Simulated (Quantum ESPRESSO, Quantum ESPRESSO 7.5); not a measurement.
# 1T-ZrS2 on 1T-SnS2, AA stacking: a series in the field along the normal

What law, if any, do the results for 1T-ZrS2 on 1T-SnS2, AA stacking follow against the field along the normal?

Calculated with Quantum ESPRESSO 7.5; plane-wave DFT, PBE, GBRV ultrasoft pseudopotentials (geometry by pw.x at PBE-D3(BJ), GBRV ultrasoft).

### 1. Starting point

The cell holds 6 atoms: 4 S, 1 Sn and 1 Zr. Cell: a = 3.690 Å, b = 3.690 Å, c = 25.166 Å, α = 90.0°, β = 90.0°, γ = 120.0°. Vacuum lies along c.

Set-up: Cell and atoms are relaxed without a field with a D3(BJ) correction and then held. Sawtooth field with dipole correction, 17 Å of vacuum in the starting cell, Fermi-Dirac smearing of 0.002 Ry; bands along a path at each field.

Members -0.05, 0.1, -0.1, 0.2, -0.2, 0.3 and -0.3 took the same steps and show in the table alone.

### 2. Relaxing cell and ions of the reference

What the set-up leaves free in this member is relaxed.

Input file ref.relax.in:

```
&control
  prefix = 'ref.relax'
  outdir = './out'
  pseudo_dir = './pseudo'
  nstep = 80
  forc_conv_thr = 0.0004
  calculation = 'vc-relax'
  etot_conv_thr = 1e-06
/
&system
  ibrav = 0
  nat = 6
  ntyp = 3
  ecutwfc = 50
  ecutrho = 250
  vdw_corr = 'grimme-d3'
  dftd3_version = 4
  occupations = 'smearing'
  smearing = 'fd'
  degauss = 0.004
/
&electrons
  conv_thr = 1e-09
  mixing_beta = 0.4
  electron_maxstep = 120
  mixing_mode = 'plain'
/
&ions
/
&cell
  cell_dofree = '2Dxy'
  press_conv_thr = 0.3
/
ATOMIC_SPECIES
  S   32.0600  s_pbe_v1.4.uspp.F.UPF
  Sn  118.7100  sn_pbe_v1.4.uspp.F.UPF
  Zr  91.2240  zr_pbe_v1.uspp.F.UPF
CELL_PARAMETERS angstrom
  3.69000000000000 0.00000000000000 0.00000000000000
  -1.84500000000000 3.19563373996458 0.00000000000000
  0.00000000000000 0.00000000000000 25.16597097281824
ATOMIC_POSITIONS crystal
  S   0.666666666700 0.333333333300 0.337757681163
  Sn  0.000000000000 0.000000000000 0.373821595498
  S   0.333333333300 0.666666666700 0.409885509834
  S   0.666666666700 0.333333333300 0.537041342742
  Zr  0.000000000000 0.000000000000 0.599641830789
  S   0.333333333300 0.666666666700 0.662242318837
K_POINTS automatic
  12 12 1 0 0 0
```

Command:

```bash
> OMP_NUM_THREADS=1 mpirun -n 4 pw.x -nk 4 -in ref.relax.in > ref.relax.out
```

Log:

```text
Program PWSCF v.7.5 starts
[citation notice left out]

     Parallel version (MPI & OpenMP), running on       4 processor cores
     Number of MPI processes:                 4
     Threads/MPI process:                     1

     MPI processes distributed on     1 nodes
[...]
Current dimensions of program PWSCF are:
     Max number of different atomic species (ntypx) = 10
     Max number of k-points (npk) =  40000
     Max angular momentum in pseudopotentials (lmaxx) =  4
     Message from routine setup:
     using ibrav=0 with symmetry is DISCOURAGED, use correct ibrav instead

     K-points division:     npool     =       4
     Subspace diagonalization in iterative solution of the eigenvalue problem:
     a serial algorithm will be used

     G-vector sticks info
     --------------------
     sticks:   dense  smooth     PW     G-vecs:    dense   smooth      PW
     Sum         847     673    199               133985    95795   15375

     Using Slab Decomposition

     bravais-lattice index     =            0
     lattice parameter (alat)  =       6.9731  a.u.
     unit-cell volume          =    2002.5974 (a.u.)^3
     number of atoms/cell      =            6
     number of atomic types    =            3
     number of electrons       =        50.00
     number of Kohn-Sham states=           30
     kinetic-energy cutoff     =      50.0000  Ry
     charge density cutoff     =     250.0000  Ry
     scf convergence threshold =      1.0E-09
     mixing beta               =       0.4000
     number of iterations used =            8  plain     mixing
     energy convergence thresh.=      1.0E-06
     force convergence thresh. =      4.0E-04
     press convergence thresh. =      3.0E-01
     Exchange-correlation= SLA  PW   PBE  PBE
                           (   1   4   3   4   0   0   0)
     nstep                     =           80

     celldm(1)=   6.973089  celldm(2)=   0.000000  celldm(3)=   0.000000
     celldm(4)=   0.000000  celldm(5)=   0.000000  celldm(6)=   0.000000

     crystal axes: (cart. coord. in units of alat)
               a(1) = (   1.000000   0.000000   0.000000 )
               a(2) = (  -0.500000   0.866025   0.000000 )
               a(3) = (   0.000000   0.000000   6.820046 )

     reciprocal axes: (cart. coord. in units 2 pi/alat)
               b(1) = (  1.000000  0.577350 -0.000000 )
               b(2) = (  0.000000  1.154701  0.000000 )
               b(3) = (  0.000000 -0.000000  0.146627 )

     PseudoPot. # 1 for S  read from file:
     ./pseudo/s_pbe_v1.4.uspp.F.UPF
     Pseudo is Ultrasoft + core correction, Zval =  6.0
     Generated by new atomic code, or converted to UPF format
     Using radial grid of  907 points,  6 beta functions with:
                l(1) =   0
                l(2) =   0
                l(3) =   1
                l(4) =   1
                l(5) =   2
                l(6) =   2
     Q(r) pseudized with  8 coefficients,  rinner =    1.300   1.300   1.300
                                                       1.300   1.300

     PseudoPot. # 2 for Sn read from file:
     ./pseudo/sn_pbe_v1.4.uspp.F.UPF
     Pseudo is Ultrasoft + core correction, Zval = 14.0
     Generated by new atomic code, or converted to UPF format
     Using radial grid of  891 points,  6 beta functions with:
                l(1) =   0
                l(2) =   0
                l(3) =   1
                l(4) =   1
                l(5) =   2
                l(6) =   2
     Q(r) pseudized with  8 coefficients,  rinner =    1.350   1.350   1.350
                                                       1.350   1.350

     PseudoPot. # 3 for Zr read from file:
     ./pseudo/zr_pbe_v1.uspp.F.UPF
     Pseudo is Ultrasoft + core correction, Zval = 12.0
     Generated by new atomic code, or converted to UPF format
     Using radial grid of  887 points,  6 beta functions with:
                l(1) =   0
                l(2) =   0
                l(3) =   1
                l(4) =   1
                l(5) =   2
                l(6) =   2
     Q(r) pseudized with  6 coefficients,  rinner =    1.200   1.200   1.200
                                                       1.200   1.200

     atomic species   valence    mass     pseudopotential
     S                 6.00    32.06000     S ( 1.00)
     Sn               14.00   118.71000     Sn( 1.00)
     Zr               12.00    91.22400     Zr( 1.00)

      6 Sym. Ops. (no inversion) found

   Cartesian axes

     site n.     atom                  positions (alat units)
         1        S      tau(   1) = (   0.5000000   0.2886751   2.3035230  )
         2        Sn     tau(   2) = (   0.0000000   0.0000000   2.5494806  )
         3        S      tau(   3) = (  -0.0000000   0.5773503   2.7954382  )
         4        S      tau(   4) = (   0.5000000   0.2886751   3.6626468  )
         5        Zr     tau(   5) = (   0.0000000   0.0000000   4.0895851  )
         6        S      tau(   6) = (  -0.0000000   0.5773503   4.5165233  )

     --------------------------------------------
     DFT-D3 Dispersion Correction (3-body terms):
     --------------------------------------------
       Reference C6 values for interpolation:

         atom   Coordination number   C6
         S          0.000           268.01
         S          0.995           261.99
         S          1.990           251.62
         Zr         0.000          3645.44
         Zr         1.935          1137.36
         Zr         3.911           917.38
         Sn         0.000          1255.14
         Sn         0.951          1084.09
         Sn         1.950          1010.83
         Sn         2.926           818.29
         Sn         3.912           672.20

       Values used:

         atom   Coordination number  R0_AB[au]  C6      C8
         S          4.274            3.128    251.62  12327.25
         Sn         7.201            3.957    672.20  84369.06
         S          4.309            3.128    251.62  12327.25
         S          3.106            3.128    251.62  12327.26
         Zr         9.009            3.836    917.38 152111.45
         S          3.061            3.128    251.62  12327.26

         Molecular C6 ( Ry / a.u.^6 ) =     14272.19

     number of k points=    19  Fermi-Dirac smearing, width (Ry)=  0.0040
                       cart. coord. in units 2pi/alat
        k(    1) = (   0.0000000   0.0000000   0.0000000), wk =   0.0138889
        k(    2) = (   0.0000000   0.0962250   0.0000000), wk =   0.0833333
        k(    3) = (   0.0000000   0.1924501   0.0000000), wk =   0.0833333
[...]
S                0.3333333333        0.6666666667        0.6594273315

[...]
NEW-OLD atomic charge density approx. for the potential
     New effective cutoffs (rho, wfc):  248.74   49.94

     Check: negative core charge=   -0.000001

     negative rho (up, down):  6.221E-02 0.000E+00

     total cpu time spent up to now is      254.2 secs

     per-process dynamical memory:   144.7 Mb

     Self-consistent Calculation

     iteration #  1     ecut=    50.00 Ry     beta= 0.40
     Davidson diagonalization with overlap
     c_bands:  1 eigenvalues not converged
     ethr =  1.00E-06,  avg # of iterations = 13.7

     negative rho (up, down):  6.222E-02 0.000E+00

     total cpu time spent up to now is      266.4 secs

     total energy              =    -355.26492246 Ry
     estimated scf accuracy    <       0.00506694 Ry

[...]
iteration # 11     ecut=    50.00 Ry     beta= 0.40
[...]
negative rho (up, down):  6.223E-02 0.000E+00

[...]
End of self-consistent calculation

[...]
the Fermi energy is    -0.0679 ev

!    total energy              =    -355.26592045 Ry
     estimated scf accuracy    <          3.5E-10 Ry
     smearing contrib. (-TS)   =      -0.00000044 Ry
     internal energy E=F+TS    =    -355.26592001 Ry

     The total energy is F=E-TS. E is the sum of the following terms:
     one-electron contribution =   -2061.29025406 Ry
     hartree contribution      =    1040.16255783 Ry
     xc contribution           =     -94.67197694 Ry
     ewald contribution        =     760.65151275 Ry
     DFT-D3 Dispersion         =      -0.11775959 Ry

     convergence has been achieved in  11 iterations

     negative rho (up, down):  6.223E-02 0.000E+00

     Forces acting on atoms (cartesian axes, Ry/au):

     atom    1 type  1   force =     0.00000000    0.00000000   -0.10200826
     atom    2 type  2   force =     0.00000000    0.00000000    0.00047286
     atom    3 type  1   force =     0.00000000    0.00000000    0.10372491
     atom    4 type  1   force =     0.00000000    0.00000000    0.03957131
     atom    5 type  3   force =     0.00000000    0.00000000   -0.00077566
     atom    6 type  1   force =     0.00000000    0.00000000   -0.04098516

     Total force =     0.156240     Total SCF correction =     0.000044

     Computing stress (Cartesian axis) and pressure

     negative rho (up, down):  6.223E-02 0.000E+00
          total   stress  (Ry/bohr**3)                   (kbar)     P=        2.10
  -0.00002054   0.00000000  -0.00000000           -3.02        0.00       -0.00
   0.00000000  -0.00002054  -0.00000000            0.00       -3.02       -0.00
   0.00000000   0.00000000   0.00008389            0.00        0.00       12.34

     Energy error            =      8.3E-02 Ry
     Gradient error          =      1.0E-01 Ry/Bohr
     Cell gradient error     =      3.0E+00 kbar

     number of scf cycles    =   3
     number of bfgs steps    =   2

     enthalpy           old  =    -355.1827719269 Ry
     enthalpy           new  =    -355.2659204532 Ry

     CASE: enthalpy          _new < enthalpy          _old

     new trust radius        =       0.4043150379 bohr
     new conv_thr            =       0.0000000010 Ry

     new unit-cell volume =   2118.02567 a.u.^3 (   313.85902 Ang^3 )
     density =      1.78918 g/cm^3

CELL_PARAMETERS (angstrom)
   3.794854658  -0.000000000   0.000000000
  -1.897427329   3.286440538   0.000000000
   0.000000000   0.000000000  25.165970973

ATOMIC_POSITIONS (crystal)
S                0.6666666667        0.3333333333        0.3186119247
Sn              -0.0000000000       -0.0000000000        0.3740094967
S                0.3333333333        0.6666666667        0.4292272907
S                0.6666666667        0.3333333333        0.5425336183
Zr               0.0000000000        0.0000000000        0.5995287600
S                0.3333333333        0.6666666667        0.6564791885

[...]
NEW-OLD atomic charge density approx. for the potential
     New effective cutoffs (rho, wfc):  248.48   49.94

     Check: negative core charge=   -0.000001

     negative rho (up, down):  6.198E-02 0.000E+00

     total cpu time spent up to now is      313.2 secs

     per-process dynamical memory:   144.7 Mb

[...]
!    total energy              =    -355.31908253 Ry
[...]
Total force =     0.034063     Total SCF correction =     0.000094
[...]
number of bfgs steps    =   3
[...]
new trust radius        =       0.0851690839 bohr
[...]
!    total energy              =    -355.32421154 Ry
[...]
Total force =     0.011060     Total SCF correction =     0.000061
[...]
number of bfgs steps    =   4
[...]
new trust radius        =       0.0859622396 bohr
[...]
!    total energy              =    -355.32940933 Ry
[...]
Total force =     0.016150     Total SCF correction =     0.000020
[...]
number of bfgs steps    =   5
[...]
new trust radius        =       0.0938726546 bohr
[...]
!    total energy              =    -355.33713382 Ry
[...]
Total force =     0.003460     Total SCF correction =     0.000013
[...]
number of bfgs steps    =  19
[...]
new trust radius        =       0.0287090765 bohr
[...]
Self-consistent Calculation

     iteration #  1     ecut=    50.00 Ry     beta= 0.40
     Davidson diagonalization with overlap
     ethr =  1.00E-06,  avg # of iterations =  8.9

     negative rho (up, down):  6.532E-02 0.000E+00

     total cpu time spent up to now is     1263.8 secs

     total energy              =    -355.33649924 Ry
     estimated scf accuracy    <       0.00141393 Ry

[...]
iteration # 12     ecut=    50.00 Ry     beta= 0.40
[...]
negative rho (up, down):  6.533E-02 0.000E+00

[...]
End of self-consistent calculation

          k = 0.0000 0.0000 0.0000 ( 11981 PWs)   bands (ev):

   -49.0465 -27.1178 -26.9581 -26.9581 -21.3145 -21.3145 -21.2699 -21.2447
   -21.2447 -13.9964 -12.6935 -12.2553 -11.4993  -5.5736  -3.9815  -2.8351
    -2.8351  -1.7087  -0.9637  -0.9637  -0.6922  -0.5914  -0.5914  -0.2159
    -0.2159   1.4882   1.4882   2.0133   2.5236   3.4061

          k = 0.0000 0.0974 0.0000 ( 11929 PWs)   bands (ev):

   -49.0451 -27.1136 -26.9772 -26.9622 -21.3181 -21.3098 -21.2666 -21.2477
   -21.2446 -13.9191 -12.6214 -12.1979 -11.5087  -5.5779  -3.9064  -3.0035
    -2.7924  -1.6473  -1.4873  -1.1904  -0.9343  -0.6914  -0.5412  -0.5346
    -0.4047   1.5551   1.7376   2.2518   2.6376   3.8075

          k = 0.0000 0.1947 0.0000 ( 11921 PWs)   bands (ev):

   -49.0413 -27.1024 -27.0288 -26.9733 -21.3299 -21.2982 -21.2601 -21.2529
   -21.2439 -13.6914 -12.4207 -12.0394 -11.5322  -5.6425  -3.7179  -3.2934
    -2.6888  -2.5671  -1.6778  -1.6124  -1.6120  -1.3051  -0.8019  -0.5010
    -0.4426   1.4879   2.2253   2.4634   2.8078   4.2324

          k = 0.0000 0.2921 0.0000 ( 11936 PWs)   bands (ev):

   -49.0362 -27.1010 -27.0844 -26.9884 -21.3482 -21.2858 -21.2679 -21.2415
   -21.2396 -13.3284 -12.1438 -11.8254 -11.5482  -5.9190  -3.7800  -3.4962
    -3.2018  -2.5949  -2.5405  -2.1910  -2.0430  -1.1718  -1.0783  -0.5928
    -0.5759   1.2900   2.1059   2.6701   3.0703   4.3042

          k = 0.0000 0.3895 0.0000 ( 11970 PWs)   bands (ev):

   -49.0311 -27.1678 -27.0705 -27.0035 -21.3679 -21.2789 -21.2767 -21.2297
   -21.2277 -12.8670 -11.9082 -11.6363 -11.4934  -6.4681  -4.3013  -3.8834
    -3.2578  -2.8454  -2.5854  -2.3918  -2.3589  -1.1864  -1.1756  -0.8906
    -0.6709   1.0806   1.6172   2.9833   3.3047   4.4335
[key lines of the parts left out:]
total energy              =    -355.33716192 Ry
the Fermi energy is     0.2878 ev
convergence has been achieved in  12 iterations
```

Elapsed: 29 min, on 4 MPI ranks of Arm Neoverse V1, shared host; peak memory 1.1 GiB; 1.9 h of CPU time.

Relaxation path (22 of 25):

```
step  energy less that of the first step (eV)  largest force (eV/Å)  volume (Å³)
   1                                   0.0000                6.3117       296.75
   2                                  -1.7440                4.3715       305.25
   3                                  -2.8753                2.6669       310.67
   4                                  -3.5986                0.4572       313.86
   6                                  -3.7391                0.2178       305.85
   7                                  -3.7840                0.4741       299.56
   8                                  -3.8111                0.4994       294.49
   9                                  -3.8245                0.3618       292.23
  10                                  -3.8363                0.1991       290.33
  11                                  -3.8401                0.0865       289.88
  12                                  -3.8406                0.0313       290.02
  14                                  -3.8408                0.0383       290.13
  15                                  -3.8409                0.0477       290.17
  16                                  -3.8413                0.0571       290.20
  17                                  -3.8417                0.0655       290.21
  18                                  -3.8424                0.0721       290.20
  19                                  -3.8433                0.0738       290.14
  20                                  -3.8442                0.0626       290.01
  22                                  -3.8447                0.0165       289.72
  23                                  -3.8447                0.0032       289.65
  24                                  -3.8447                0.0004       289.64
  25                                  -3.8352                0.0005       289.64
```

```
cell as run  before  after  change
      a (Å)   3.690  3.645  -1.2 %
      b (Å)   3.690  3.645  -1.2 %
```

The atoms that moved most (Å, along periodic axes as changes of fractional coordinates times the final cell, across vacuum about the mean position):

```
atom     dx     dy      dz  length
  S1  0.000  0.000  -0.650   0.650
  S3  0.000  0.000   0.513   0.513
  S4  0.000  0.000   0.185   0.185
 Zr5  0.000  0.000   0.067   0.067
 Sn2  0.000  0.000  -0.067   0.067
  S6  0.000  0.000  -0.049   0.049
```

Final coordinates:

```xyz
6
Lattice="3.6455 0.0000 0.0000 -1.8227 3.1571 0.0000 0.0000 0.0000 25.1660" Properties=species:S:1:pos:R:3
S     1.8227    1.0524    7.8504
Sn    0.0000    0.0000    9.3407
S     0.0000    2.1047   10.8280
S     1.8227    1.0524   13.7006
Zr    0.0000    0.0000   15.1580
S     0.0000    2.1047   16.6167
```

 The last row is no step: it is a fresh SCF in the final cell with a new plane-wave basis, +10 meV from the row before.

This step gave:

| Item | Value |
| --- | --- |
| free energy | -4834.5990 eV |
| Fermi energy | 0.2977 eV |

[end of part 1 of 4]

[Logs are printed without paths, hosts, clocks, repeated set-up lines and the standing remarks that a program may print on its own settings, such as how far it seeks lower states.]

[Hosts, paths, dates, database ids (printed as entryN), source tags and the programs' standing remarks are cut or masked in the printed files.]

[Maps of the electrostatic potential energy from the unnamed code leave out the sawtooth potential of an applied field or a dipole correction, so their vacuum need not be flat; planar profiles and work functions include it.]
